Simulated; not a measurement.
```xyz
3
Lattice="3.885 0.000 0.000 -1.942 3.364 0.000 0.000 0.000 37.006" Properties=species:S:1:pos:R:3 subject="The 1T-PbSeTe monolayer between two gates" method="plane-wave DFT, PBE-D3(BJ), built-in PAW (and 1 further level or step)" program="unnamed code" settings_of_one_run="cutoff 420 eV, 42×42×1 k-mesh, Fermi-Dirac occupations, smearing width 0.02585 eV, 1 layers, stack 1T-PbSeTe monolayer, gates two, alike, added electrons 0, PAW set soft 2, distance from the layer to a gate 4 Å" cost="13 runs, 9.9 min in all on 8 threads of Intel Xeon Platinum 8175M at 2.50GHz (Skylake/Cascade Lake), shared host (the runs of this entry)" notes="The program’s warnings: xc potential rough in thin density. Spin-orbit coupling is left out, which matters for the bands of elements this heavy." gap_with_uncharged_gates="none" gate_voltage_at_6x1e13_holes_per_cm2="-1.58 V" fermi_level_shift_at_6x1e13_holes_per_cm2="-0.03 eV" gate_voltage_at_11x1e13_electrons_per_cm2="+2.86 V" fermi_level_shift_at_11x1e13_electrons_per_cm2="+0.07 eV" total_capacitance_near_9x1e13_electrons_per_cm2="6.20 µF/cm²"
Te    1.942    1.121   16.500
Pb    0.000    0.000   18.827
Se    0.000    2.243   20.506
```

[Logs are printed without paths, hosts, clocks, repeated set-up lines and the standing remarks that a program may print on its own settings, such as how far it seeks lower states.]

[Hosts, paths, dates, database ids (printed as entryN), source tags and the programs' standing remarks are cut or masked in the printed files.]

[Maps of the electrostatic potential energy from the program leave out the sawtooth potential of an applied field or a dipole correction, so their vacuum need not be flat; planar profiles and work functions include it.]
